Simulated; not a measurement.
# From PBEsol to G0W0: BeS (honeycomb bilayer)

Aim: the quasiparticle gap of BeS (honeycomb bilayer), starting from PBEsol.

Main program and level: unnamed code; PBEsol, then G0W0 on it, plane waves, PAW.

## Step 1: Starting point

The cell holds 4 atoms: 2 Be and 2 S. Cell: a = 3.425 Å, b = 3.425 Å, c = 31.100 Å, α = 90.0°, β = 90.0°, γ = 120.0°. Regions: layer 1 (BeS-hc), 2 atoms (1 Be and 1 S); layer 2 (BeS-hc), 2 atoms (1 Be and 1 S). Vacuum lies along c.

The structure was relaxed with PBEsol-D3(BJ). The runs that relaxed it are not among those shown. The default PAW set here is soft_2. Its files were made with PBE. The Coulomb interaction is cut off across the vacuum.

## Step 2: The PBEsol band structure

The cheap functional maps the bands first; the places of the edges decide which points the dearer methods must see.

This step: DFT, PBEsol, plane waves, PAW.

input.yaml

```yaml
crystal:
  lattice:
    - [3.4248334337, 0.0, 0.0]
    - [-1.7124167168, 2.9659927573, 0.0]
    - [0.0, 0.0, 31.1]
  atoms:
    - { symbol: Be, position: [0.3333333333, 0.6666666667, 0.436898419] }
    - { symbol: S, position: [0.6666666667, 0.3333333333, 0.4366749205] }
    - { symbol: Be, position: [0.3333333333, 0.6666666667, 0.563101581] }
    - { symbol: S, position: [0.6666666667, 0.3333333333, 0.5633250795] }
  periodic: [true, true, false]
kpoints:
  mp_grid: { grid: [6, 6, 1] }
  band_path:
    path:
      - [0, 0, 0]
      - [0.5, 0, 0]
      - [0.3333333333333, 0.3333333333333, 0]
      - [0, 0, 0]
    npoints: 10
hamiltonian:
  xc: pbesol
scf:
  occupations: { method: fermi_dirac, width: 0.02 }
  n_extra_bands: 5
output:
  eigenvalues: true
  write_density: true
  write_potential: true
  elf: true
  volumetric_format: npy
```

Started as:

```console
$ dft run input.yaml --threads 4 --pin off --max-ram 17510MiB --backend cpu --events-out ev --progress --plain --runs-dir out
```

Numbers of over 12 decimals in the logs are rounded to 6 here.

The program printed:

```text
scf.n_extra_bands = 5 over 8 filled bands (N_el = 16.0): the run solves 13 bands
Engine: dft, aarch64-unknown-linux-gnu
Pseudopotentials: kind: paw
Pseudopotential: Be, paw, valence charge 2, recommended cutoff 420 eV (normal), Be.paw
Pseudopotential: S, paw, valence charge 6, recommended cutoff 420 eV (normal), S.paw
Functional definition: PBEsol
  exchange = pbesol_x
  correlation = pbesol_c
Crystal: 4 atoms, lattice volume = 315.915 Å³
Basis set: ecut = 420 eV, 6127 PW (Γ)
Bands: 13, of which v1, the nominal top of the filled ones, is band 8 counted from 1 (7 counted from 0)
Symmetry: 12 space group operations
Space group: P-6m2 (ITA 187), of the structure as read, at distance tolerance 6.8e-5 Å
k-points: 7 of 36 (time reversal used)
Non-local potential: Be, projectors of the file, l = 0: 2, l = 1: 2, l = 2: 1
Non-local potential: S, projectors of the file, l = 0: 2, l = 1: 2, l = 2: 2
PAW form: soft (Blöchl's): semilocal exchange-correlation on the pseudo side does not see the compensation charge
PAW frozen core: Be, regenerated for the run's functional, and the local potential with it (the file was generated under x = pbe(κ = 0.804, μ = 0.219515), c = pbe(β = 0.066725))
PAW frozen core: S, regenerated for the run's functional, and the local potential with it (the file was generated under x = pbe(κ = 0.804, μ = 0.219515), c = pbe(β = 0.066725))
PAW one-centre angular grid: Be, 110 points (default); XC on 64 Gauss nodes
PAW one-centre angular grid: S, 110 points (default); XC on 64 Gauss nodes
Initial density: superposition of atomic densities (neutral atoms: chi_scale 0, normalization atom), corrected by the library's trained network
Initial wavefunctions: pseudopotential atomic-orbital guess
Functional: x = pbesol(κ = 0.804, μ = 0.123457), c = pbesol(β = 0.046)
SCF iter   1: F=—  HF=-1953.734330 eV  |F-HF|=—  |Δ(HF+E_count)|=         —  Δρ=1.75e-3  dr2=3.05e-2  ethr=1.77e-3  ⟨swp⟩=17.4  Hψ=1138  notcnv=0
preconditioner: auto → none  [insulator: Δε(μ)=3.466 eV  Ē_g=10.623 eV  σ=0.020 eV  W_gap=1.00  n_scr=16 (ndim 8)  ℏωp=8.4 eV  f_vac=0.729  D(μ)=0.00/eV (n_scr^D=0)  ε∞_Penn≈1.6]
SCF iter   2: F=—  HF=-1953.727026 eV  |F-HF|=—  |Δ(HF+E_count)|=   7.30e-3  Δρ=8.45e-4  dr2=8.33e-3  ethr=1.90e-4  ⟨swp⟩=4.3  Hψ=264  notcnv=0  defer=8
SCF iter   3: F=—  HF=-1953.725764 eV  |F-HF|=—  |Δ(HF+E_count)|=   1.26e-3  Δρ=4.18e-4  dr2=1.81e-3  ethr=5.21e-5  ⟨swp⟩=3.9  Hψ=197  notcnv=0  defer=8
SCF iter   4: F=—  HF=-1953.725572 eV  |F-HF|=—  |Δ(HF+E_count)|=   1.92e-4  Δρ=1.95e-4  dr2=3.12e-4  ethr=1.13e-5  ⟨swp⟩=2.7  Hψ=138  notcnv=0  defer=7
SCF iter   5: F=—  HF=-1953.725644 eV  |F-HF|=—  |Δ(HF+E_count)|=   7.27e-5  Δρ=4.03e-5  dr2=7.89e-6  ethr=1.95e-6  ⟨swp⟩=2.6  Hψ=168  notcnv=0  defer=7
SCF iter   6: F=—  HF=-1953.725669 eV  |F-HF|=—  |Δ(HF+E_count)|=   2.49e-5  Δρ=1.14e-5  dr2=4.06e-7  ethr=4.93e-8  ⟨swp⟩=3.0  Hψ=177  notcnv=0  defer=7
SCF iter   7: F=-1953.725672 eV  HF=-1953.725672 eV  |F-HF|=3.14e-8  |Δ(HF+E_count)|=   3.21e-6  Δρ=1.25e-6  dr2=5.18e-9  ethr=6.25e-10  ⟨swp⟩=26.1  Hψ=640  notcnv=0
the search or the solves at the SCF's close seem to have found levels that the self-consistency loop had missed (the run counts 1). By its estimate they hold under 1e-12 electrons; where the run keeps them, the occupations were computed again with them
SCF 1 converged in 7 iterations: F = -1953.725672 eV  dr2 = 5.18e-9
  greatest PAW one-centre occupation: 0.845 electrons in one spin orbital (limit 2), on the S atom at site 3 (counted from 0), in its partial waves of l = 0
NSCF: frozen V_eff on 31 k-points
WARN: The output density's exchange-correlation potential varies sharply where the density is thin. Do not read a vacuum level from v_tot or v_xc, or from such a field of the output density. On a cell that repeats whose density bears no net charge and no dipole along the vacuum's axis use v_es (v_loc + v_h of the components); under efield.dipole_correction with no amplitude use v_es + v_field, which holds any externa [...]
SCF converged after 7 iterations
Free energy (F): -1953.725672 eV
Harris-Foulkes:  -1953.725672 eV  (|F-HF|=3.14e-8)
Internal energy: -1953.725672 eV  (E = F + TS)
E sigma→0 (E₀):  -1953.725672 eV
Fermi energy:    -4.455613 eV
--- Per-component energies (eV) ---
  E_band       = -175.132732
  E_kinetic    = 254.556640
  E_local      = -12767.660855  (includes V_loc(G=0)·N_el)
  E_nonlocal   = 66.546507
  E_hartree    = 6249.700778
  E_xc         = -230.526373
  E_vxc        = -215.012665  (∫ρ·V_xc dr)
  E_paw        = -1283.185902  (= ΣΔE_a)
  E_vpaw       = -12.965395  (= ΣTr[D̂ρ^β])
  E_aug_tail   = 0.000002  (compensation charges beyond the density's cutoff)
  E_ewald      = 5756.700570
  E_core_change = 0.142961  (= ΣΔE_core)
  E_smearing   = -0.000000  (= −TS)
  E_closure    = -0.000000  (closes the sum)
  Σ components = -1953.725672   (vs F -1953.725672, Δ=0.00e0)
--- Band table (eV; the first three rows and the last of 7) ---
  k-point 0: bands = [... 4 lower, -7.0347, -7.0347, -6.9948, -6.9948, -1.6320 (-1.6320°), -0.7055 (-0.7067°), 0.0110, 0.0110, ... 1 higher]
  k-point 1: bands = [... 4 lower, -8.2321, -7.8905, -7.5002, -7.4549, -1.1265 (-1.1265°), -0.4967 (-0.4968°), -0.1967 (-0.1973°), -0.0003, ... 1 higher]
  k-point 2: bands = [... 4 lower, -8.2109, -8.1596, -7.8274, -7.0802, -1.4733, -1.0664, -0.8155, -0.3916, ... 1 higher]
  k-point 6: bands = [... 4 lower, -10.2957, -10.1557, -6.7917, -6.2064, -2.5199, -1.4199, 0.8012, 2.1881, ... 1 higher]
  ° read free of the cell's end (the report's vacuum.weakly_bound_levels)
```

Wall time 3 s (4 threads of Arm Neoverse V1, shared host); peak memory 0.46 GiB.

This step gave:

```
filled bands                    : 8
gap                             : 3.510 eV
valence top at                  : K
conduction bottom at            : M
least direct gap                : 3.687 eV
cell height                     : 31.1 Å
thickness between outer atoms   : 3.939 Å
ionisation potential (top face) : 6.206 eV
electron affinity (top face)    : 2.697 eV
```

The gap is indirect, with the least direct gap 0.18 eV higher.

The electronic bands at the labelled points (eV, zero at the top of the highest nominally filled band; v1 is the highest filled band, c1 the lowest empty one):

```
  point     v4     v3     v2     v1    c1    c2    c3    c4
      Γ  -0.83  -0.83  -0.79  -0.79  4.57  5.50  6.22  6.22
halfway  -2.12  -1.68  -1.63  -1.32  5.17  5.57  5.89  6.34
      M  -2.29  -2.24  -0.93  -0.29  3.51  4.68  4.99  5.31
halfway  -3.09  -3.00  -0.78  -0.16  3.62  4.77  6.45  6.77
      K  -4.09  -3.95  -0.59   0.00  3.69  4.79  7.01  8.39
halfway  -2.21  -2.14  -1.89  -1.11  5.45  6.16  6.20  6.61
      Γ  -0.83  -0.83  -0.79  -0.79  4.57  5.50  6.22  6.22
```

Valence density in the ca plane at fractional y = 0.333, with atoms of S within 0.2 Å of it. It is the smooth field of the valence electrons, not physical close to the nuclei.

Values in units of 1e-1 e/Å³, 5 rows by 16 columns, each cell a mean:
```
0.0 0.0 0.0 0.0 0.0 0.0 0.6 6.1 7.9 1.2 0.7 6.5 7.6 1.0 0.0 0.0
0.0 0.0 0.0 0.0 0.0 0.0 0.9 7.9 7.5 2.0 1.1 7.9 7.6 1.7 0.1 0.0
0.0 0.0 0.0 0.0 0.0 0.0 0.6 6.4 8.1 1.3 0.7 6.8 7.8 1.1 0.0 0.0
0.0 0.0 0.0 0.0 0.0 0.0 0.2 1.8 2.4 0.4 0.3 2.0 2.3 0.4 0.0 0.0
0.0 0.0 0.0 0.0 0.0 0.0 0.2 1.7 2.2 0.4 0.3 1.8 2.1 0.4 0.0 0.0
```
Columns run along c (16.0 Å, from fractional 0.18 to 0.69 of the cell), rows up along a (3.4 Å). Atoms in or near the plane, at fractional coordinates: S at (0.44, 0.67), S at (0.56, 0.67).

ELF in the ca plane at fractional y = 0.333, with atoms of S within 0.2 Å of it. It is the smooth field of the valence electrons, not physical close to the nuclei.

Values, 5 rows by 16 columns, each cell a mean:
```
0.00 0.00 0.00 0.00 0.00 0.06 0.48 0.81 0.80 0.45 0.30 0.81 0.80 0.59 0.11 0.00
0.00 0.00 0.00 0.00 0.00 0.13 0.63 0.66 0.46 0.54 0.38 0.62 0.51 0.72 0.20 0.01
0.00 0.00 0.00 0.00 0.00 0.07 0.49 0.81 0.79 0.46 0.31 0.80 0.79 0.60 0.12 0.00
0.00 0.00 0.00 0.00 0.00 0.01 0.13 0.46 0.51 0.17 0.10 0.47 0.50 0.19 0.02 0.00
0.00 0.00 0.00 0.00 0.00 0.01 0.11 0.42 0.48 0.15 0.09 0.43 0.47 0.17 0.01 0.00
```
Columns run along c (16.0 Å, from fractional 0.18 to 0.69 of the cell), rows up along a (3.4 Å). Atoms in or near the plane, at fractional coordinates: S at (0.44, 0.67), S at (0.56, 0.67).

## Step 3: G0W0 on the 6×6×1 mesh

G0W0 replaces the xc potential by the self-energy, built once from these orbitals. Only a window of levels is corrected, while the sums run over the empty bands that the input names.

This step: G0W0 on PBEsol, plane waves, PAW.

input.yaml, the sections that differ from step 2:

```yaml
kpoints:
  mp_grid: { grid: [6, 6, 1] }
scf:
  occupations: { method: fixed }
  convergence: { dr2_threshold: 1.0e-10 }
gw:
  n_empty_bands: 465
  ecut_chi: 75.0
  qp_bands: [v2, c2]
  qp_kpoints: band_edges
  screening: { model: contour_deformation }
# crystal, hamiltonian: as in step 2
# output: removed
```

The program printed:

```text
[...]
Crystal: 4 atoms, lattice volume = 315.915 Å³
Basis set: ecut = 420 eV, 6127 PW (Γ)
Bands: 12, of which v1, the nominal top of the filled ones, is band 8 counted from 1 (7 counted from 0)
Symmetry: 12 space group operations
[...]
k-points: 7 of 36 (time reversal used)
[...]
SCF iter   1: F=—  HF=-1953.734416 eV  |F-HF|=—  |Δ(HF+E_count)|=         —  Δρ=1.88e-3  dr2=3.29e-2  ethr=1.77e-3  ⟨swp⟩=7.4  Hψ=656  notcnv=0  defer=13
[...]
SCF iter   9: F=-1953.725672 eV  HF=-1953.725672 eV  |F-HF|=6.59e-12  |Δ(HF+E_count)|=  1.63e-10  Δρ=2.59e-8  dr2=2.67e-12  ethr=1.00e-12  ⟨swp⟩=25.7  Hψ=843  notcnv=0
[...]
SCF 1 converged in 9 iterations: F = -1953.725672 eV  dr2 = 2.67e-12
[...]
NSCF: frozen V_eff on 7 k-points
WARN: eigensolver did not converge (k=3): 2 band(s) unlocked after 6 eigensolves, warm-restarted (20 sweeps on the last) at ethr=8.50e-12 eV (storage-precision floor; scheduled 1.00e-12 eV) (lowest unlocked band 476, counted from 0; max residual 2.14e-4 eV among the unlocked bands, 2.14e-4 eV over every band; other slots of this pass that fall short are told together in one closing line; warning suppressed until the next SCF loop or pass starts)
G₀W₀ screening: q 1/7
[... further progress lines ...]
SCF converged after 9 iterations
Free energy (F): -1953.725672 eV
[...]
Internal energy: -1953.725672 eV  (E = F + TS)
E sigma→0 (E₀):  -1953.725672 eV
Fermi energy:    -6.206501 eV
[...]
--- Band table (eV; the first three rows and the last of 7) ---
  k-point 0: bands = [... 4 lower, -7.0348, -7.0348, -6.9949, -6.9949, -1.6323 (-1.6323°), -0.7068, 0.0109, 0.0109]
  k-point 1: bands = [... 4 lower, -8.2321, -7.8905, -7.5003, -7.4550, -1.1268 (-1.1268°), -0.4971 (-0.4972°), -0.1973, -0.0019]
  k-point 2: bands = [... 4 lower, -8.2110, -8.1597, -7.8275, -7.0803, -1.4734, -1.0665, -0.8156, -0.3917]
  k-point 6: bands = [... 4 lower, -10.2958, -10.1557, -6.7918, -6.2065, -2.5200, -1.4200, 0.8010, 2.1880]
  ° read free of the cell's end (the report's vacuum.weakly_bound_levels)
--- G₀W₀: contour deformation, 6 samples at zero and on the imaginary axis and 2 off it, 36 q-points, 465 empty bands' worth ---
  eigenvalues of the whole cell's RPA ε∞ on this k-mesh (on a slab, of 1 + 4πα/V) = 1.1500, 1.8117, 1.8117; static W/v taken at q = 0 is 0.683285
  band pass: the eigensolver left bands unlocked in 1 slot; of largest residual, k=3: 1 band unlocked, the lowest band 477 (counted from 1), max residual 2.14e-4 eV over all its bands; `*` marks the rows of those k-points, and any row can be off: every row's sums read bands of every k-point
  gw.qp_kpoints: band_edges: 5 of 7 stored k-points solved, in 1 pass; an edge of the gap read off the rows below is read off those points alone
    valence top: of the k-points left out ik 2 came nearest to being solved in a further pass, in band 8 (counted from 1, as in the quasiparticle table): it holds the edge there only if its correction is more favourable than any solved in that band by at least 0.864 eV; those differ by 0.041 eV
    conduction bottom: of the k-points left out ik 2 came nearest to being solved in a further pass, in band 10 (counted from 1, as in the quasiparticle table): it holds the edge there only if its correction is more favourable than any solved in that band by at least 1.236 eV; those differ by 0.597 eV
    ik  band        ε_KS         Σx   Σc(E_QP)       V_xc       Z   E_QP_lin       E_QP  E_QP is
     0     7     -6.9949   -18.7359     1.9416   -15.5718  0.7860    -8.2377    -8.2173  root
     0     8     -6.9949   -18.7359     1.9416   -15.5718  0.7860    -8.2377    -8.2173  root
     0     9     -1.6323    -3.7139    -2.7626    -7.1565  0.8436    -0.9469    -0.9523  root
     0    10     -0.7068    -2.5390    -1.9930    -5.0676  0.8731    -0.1683    -0.1713  root
     1     7     -7.5003   -18.4612     2.0607   -15.1429  0.7818    -8.7813    -8.7578  root
     1     8     -7.4550   -18.5087     2.0506   -15.2075  0.7820    -8.7286    -8.7055  root
     1     9     -1.1268    -4.1390    -2.9681    -7.9430  0.8343    -0.2821    -0.2909  root
     1    10     -0.4971    -5.0676    -3.2165    -9.4162  0.8232     0.6527     0.6350  root
     3     7     -7.1348   -16.7698     2.0827   -13.3449  0.7683    -8.5120    -8.4770  root *
     3     8     -6.4962   -17.3293     1.9095   -14.1570  0.7741    -7.7852    -7.7590  root *
     3     9     -2.6968    -4.1126    -3.2218    -8.2646  0.8159    -1.7558    -1.7667  root *
     3    10     -1.5269    -4.2630    -3.5291    -8.8658  0.8053    -0.4353    -0.4533  root *
     5     7     -7.1834   -16.6014     2.0630   -13.1976  0.7683    -8.5594    -8.5242  root
     5     8     -6.5290   -17.2186     1.8975   -14.0582  0.7741    -7.8183    -7.7920  root
     5     9     -2.2905    -4.4350    -3.3414    -8.7427  0.8096    -1.3114    -1.3242  root
     5    10     -1.1945    -4.4343    -3.6479    -9.1710  0.7990    -0.0852    -0.1058  root
     6     7     -6.7918   -17.1815     2.0013   -13.8684  0.7714    -8.1345    -8.1035  root
     6     8     -6.2065   -17.6643     1.8419   -14.5902  0.7762    -7.4623    -7.4388  root
     6     9     -2.5200    -3.9430    -3.4370    -8.3490  0.8091    -1.5381    -1.5510  root
     6    10     -1.4200    -4.0739    -3.7420    -8.9062  0.7981    -0.3096    -0.3298  root
```

The job ended after 3.8 min (4 threads; peak memory 4.4 GiB; 15 min of CPU time).

Numbers from this step:

```
bands summed                                 : 473
plane waves in the screening matrix          : 505
q-points in the mesh                         : 36
G0W0 gap on the mesh                         : 5.672 eV
k of the valence top                         : 0.3333, 0.3333, 0
k of the conduction bottom                   : 0, -0.5, 0
starting gap on the mesh                     : 3.510 eV
Z at the valence top                         : 0.7762
Z at the conduction bottom                   : 0.8159
least direct G0W0 gap on the computed points : 5.888 eV
```

The gap on the mesh goes from 3.51 eV to 5.67 eV, a correction of +2.16 eV. Between the two edge states, bare exchange in place of the xc potential would open the gap by 7.23 eV, and correlation takes back 5.06 eV.

(Continued in part 2 of 2.)

[Paths, hosts, dates, memory and timing lines, banners, echoed tables and standing remarks are left out of the program output.]

[Logs are printed without paths, hosts, clocks, repeated set-up lines and the standing remarks that a program may print on its own settings, such as how far it seeks lower states.]

[Runs of the session that timed out or met a known fault of the program may be left out.]

[Cells called generated may have been cut or substituted from an entry of the Crystallography Open Database or the Materials Project.]

[Hosts, paths, dates, database ids (printed as entryN), source tags and the programs' standing remarks are cut or masked in the printed files.]
